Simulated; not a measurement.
# OsO2 (1T sheet): how robust is the cRPA U?, part 2 of 2

Wanted: the sensitivity and cost of U and J for OsO2 (1T sheet).

Constrained RPA on PBEsol, plane waves, PAW.

So far. Step 4 (Changed: accuracy high): On the Os t2g shell, screening brings the on-site interaction from 15.0 eV down to U = 5.37 eV. Step 5 (Changed: smooth pair densities): On the Os t2g shell, screening brings the on-site interaction from 15.0 eV down to U = 5.41 eV.

## Step 6: Changed: strain -1.5%

The cell differs from the one that the last finished run ended in (a 2.736 → 2.695 Å, b 2.736 → 2.695 Å).

The input, input.yaml:

```yaml
crystal:
  lattice:
    - [1.9056144506, -1.9056144506, 0.0]
    - [-1.9056144506, 0.0, -1.9056144506]
    - [16.6235821, 16.6235821, -16.6235821]
  atoms:
    - { symbol: Os, position: [0.0, 0.0, 0.3211981356] }
    - { symbol: O, position: [0.3333333333, 0.6666666667, 0.3660963598] }
    - { symbol: O, position: [0.6666666667, 0.3333333333, 0.2762999114] }
  periodic: [true, true, false]
kpoints:
  mp_grid: { grid: [12, 12, 1] }
hamiltonian:
  xc: pbesol
scf:
  occupations: { method: gaussian, width: 0.08 }
  n_extra_bands: 19
  max_iter: 150
  lower_state_search: "off"
output:
  crpa:
    kmesh: [6, 6, 1]
    target_bands: [v8, c1]
    projections:
      - { species: Os, l: d, shell: 5, orbitals: [dxz, dyz, dxy] }
      - { species: O, l: p, shell: 2 }
  local_orbitals:
    kmesh: [12, 12, 1]
    orbitals:
      - { species: Os, l: d, shell: 5, orbitals: [dxz, dyz, dxy] }
      - { species: O, l: p, shell: 2 }
    window: { bands: [v8, c1] }
    seedname: lo
```

Command:

```
$ dft run input.yaml --threads 4 --pin off --max-ram 14745MiB --backend cpu --events-out ev --progress --plain --runs-dir out
```

Numbers of over 12 decimals in the logs are rounded to 6 here.

The program printed:

```text
[...]
Crystal: 3 atoms, lattice volume = 181.099 Å³
Basis set: ecut = 420 eV, 3607 PW (Γ)
Bands: 33, of which v1, the nominal top of the filled ones, is band 14 counted from 1 (13 counted from 0)
Symmetry: 12 space group operations
[...]
k-points: 19 of 144
[...]
screened: U = 5.9393 eV, U' = 4.5616 eV, J = 0.6053 eV
      screened, to within: U = 2.0e-2 eV, U' = 2.0e-2 eV, J = 8.9e-4 eV
      bare: V = 17.5656 eV, V' = 15.6259 eV, J = 0.8572 eV
    Site 2, 2P, 3 of 3 p orbitals (Wannier functions 7, 8, 9; wannier90's mr 1, 2, 3):
      screened: U = 5.9393 eV, U' = 4.5616 eV, J = 0.6053 eV
      screened, to within: U = 2.0e-2 eV, U' = 2.0e-2 eV, J = 8.9e-4 eV
      bare: V = 17.5656 eV, V' = 15.6259 eV, J = 0.8572 eV
[...]
[key lines of the parts left out:]
SCF converged after 7 iterations
Free energy (F): -12369.476827 eV
Fermi energy:    -7.097833 eV
```

Elapsed: 2.6 min, on 4 threads of Arm Neoverse V1, shared host; peak memory 1.4 GiB; 10 min of CPU time.

This step gave:

```yaml
u: 5.411 eV
u_prime_inter_orbital: 4.432 eV
j: 0.4690 eV
bare_v: 15.01 eV
bare_j: 0.6467 eV
stated_bound_on_u: 0.009974 eV
u_over_bare_v: 0.3605
electrons_in_the_window: 16.00
head_of_the_constrained_inverse_dielectric_matrix: 0.6924
least_eigenvalue_of_the_projection_s_overlap: 0.4831
target_functions: 9
bands_in_the_sums: 30
r_m_s_miss_of_the_model_bands: 5.81e-4 eV
width_of_the_target_bands: 11.29 eV
weight_of_the_projected_orbitals_in_the_window: 0.9480
```

On the Os t2g shell, screening brings the on-site interaction from 15.0 eV down to U = 5.41 eV.

## Step 7: Changed: potentials

This step: constrained RPA on PBEsol, plane waves, norm-conserving pseudopotentials.

input.yaml, as its differences from that of step 6:

```diff
@@ -2,4 +2,4 @@
   lattice:
-    - [1.9056144506, -1.9056144506, 0.0]
-    - [-1.9056144506, 0.0, -1.9056144506]
+    - [1.93463396, -1.93463396, 0.0]
+    - [-1.93463396, 0.0, -1.93463396]
     - [16.6235821, 16.6235821, -16.6235821]
@@ -14,2 +14,3 @@
   xc: pbesol
+  pseudopotentials: { kind: nc }
 scf:
@@ -26,8 +27 @@
       - { species: O, l: p, shell: 2 }
-  local_orbitals:
-    kmesh: [12, 12, 1]
-    orbitals:
-      - { species: Os, l: d, shell: 5, orbitals: [dxz, dyz, dxy] }
-      - { species: O, l: p, shell: 2 }
-    window: { bands: [v8, c1] }
-    seedname: lo
```

The program printed:

```text
[...]
Crystal: 3 atoms, lattice volume = 186.657 Å³
Basis set: ecut = 1142.878222 eV, 16389 PW (Γ)
Bands: 33, of which v1, the nominal top of the filled ones, is band 14 counted from 1 (13 counted from 0)
Symmetry: 12 space group operations
[...]
k-points: 19 of 144
[...]
screened: U = 5.8722 eV, U' = 4.5032 eV, J = 0.5965 eV
      screened, to within: U = 1.7e-2 eV, U' = 1.7e-2 eV, J = 1.3e-3 eV
      bare: V = 17.5032 eV, V' = 15.5673 eV, J = 0.8489 eV
    Site 2, 2P, 3 of 3 p orbitals (Wannier functions 7, 8, 9; wannier90's mr 1, 2, 3):
      screened: U = 5.8722 eV, U' = 4.5032 eV, J = 0.5965 eV
      screened, to within: U = 1.7e-2 eV, U' = 1.7e-2 eV, J = 1.3e-3 eV
      bare: V = 17.5032 eV, V' = 15.5673 eV, J = 0.8489 eV
[...]
[key lines of the parts left out:]
SCF converged after 8 iterations
Free energy (F): -3647.406253 eV
Fermi energy:    -7.173031 eV
```

Wall time 11 min (4 threads); peak memory 4.4 GiB.

Numbers from this step:

| Item | Value |
| --- | --- |
| U | 5.363 eV |
| U prime (inter-orbital) | 4.387 eV |
| J | 0.4669 eV |
| bare V | 15.00 eV |
| bare J | 0.6460 eV |
| stated bound on U | 0.01394 eV |
| U over bare V | 0.3576 |
| electrons in the window | 16.00 |
| head of the constrained inverse dielectric matrix | 0.6920 |
| least eigenvalue of the projection's overlap | 0.4827 |
| target functions | 9 |
| bands in the sums | 30 |
| width of the target bands | 10.74 eV |
| weight of the projected orbitals in the window | 0.9474 |

On the Os t2g shell, screening brings the on-site interaction from 15.0 eV down to U = 5.36 eV.

## Step 8: Side by side

Times are wall times on 4 threads of Arm Neoverse V1, shared host, good to a factor of about two.

| run | bare V (eV) | U (eV) | J (eV) | bound on U (eV) | width (eV) | time |
| --- | --- | --- | --- | --- | --- | --- |
| target window | 15.00 | 5.374 | 0.468 | 0.0099 | 10.76 | 2.6 min |
| 9×9×1 mesh | 14.98 | 5.403 | 0.468 | 0.0097 | 10.76 | 11 min |
| accuracy high | 15.00 | 5.375 | 0.468 | 0.0011 | 10.76 | 4.4 min |
| smooth pair densities | 15.00 | 5.407 | 0.484 | 0.0041 | 10.76 | 2.4 min |
| strain -1.5% | 15.01 | 5.411 | 0.469 | 0.0100 | 11.29 | 2.6 min |
| potentials | 15.00 | 5.363 | 0.467 | 0.0139 | 10.74 | 11 min |

## Step 9: Results

| Quantity | Value |
| --- | --- |
| target window | U 5.37 eV, J 0.47 eV |
| 9×9×1 mesh | U 5.40 eV, J 0.47 eV |
| accuracy high | U 5.37 eV, J 0.47 eV |
| smooth pair densities | U 5.41 eV, J 0.48 eV |
| strain -1.5% | U 5.41 eV, J 0.47 eV |
| potentials | U 5.36 eV, J 0.47 eV |

9×9×1 mesh moves U by +0.03 eV at 4.1 times the time. Accuracy high moves U by +0.001 eV (within the solver's bounds, for the mean over orbitals). Smooth pair densities moves U by +0.03 eV. Strain -1.5% moves U by +0.04 eV. Potentials moves U by −0.01 eV (within the solver's bounds, for the mean over orbitals) at 4.1 times the time. The printed bound covers the solver alone, not the mesh. The parent state is non-magnetic and the interaction static (zero frequency); U depends on the window and the orbitals, so it belongs to this model alone. Spin-orbit coupling, which is strong for atoms this heavy, is left out. A window that holds the anion p bands defines a model with explicit ligands; its U belongs to that model and is not the U of DFT+U.

[Paths, hosts, dates, memory and timing lines, banners, echoed tables and standing remarks are left out of the program output.]

[Logs are printed without paths, hosts, clocks, repeated set-up lines and the standing remarks that a program may print on its own settings, such as how far it seeks lower states.]

[Runs of the session that timed out or met a known fault of the program may be left out.]

[Hosts, paths, dates, database ids (printed as entryN), source tags and the programs' standing remarks are cut or masked in the printed files.]
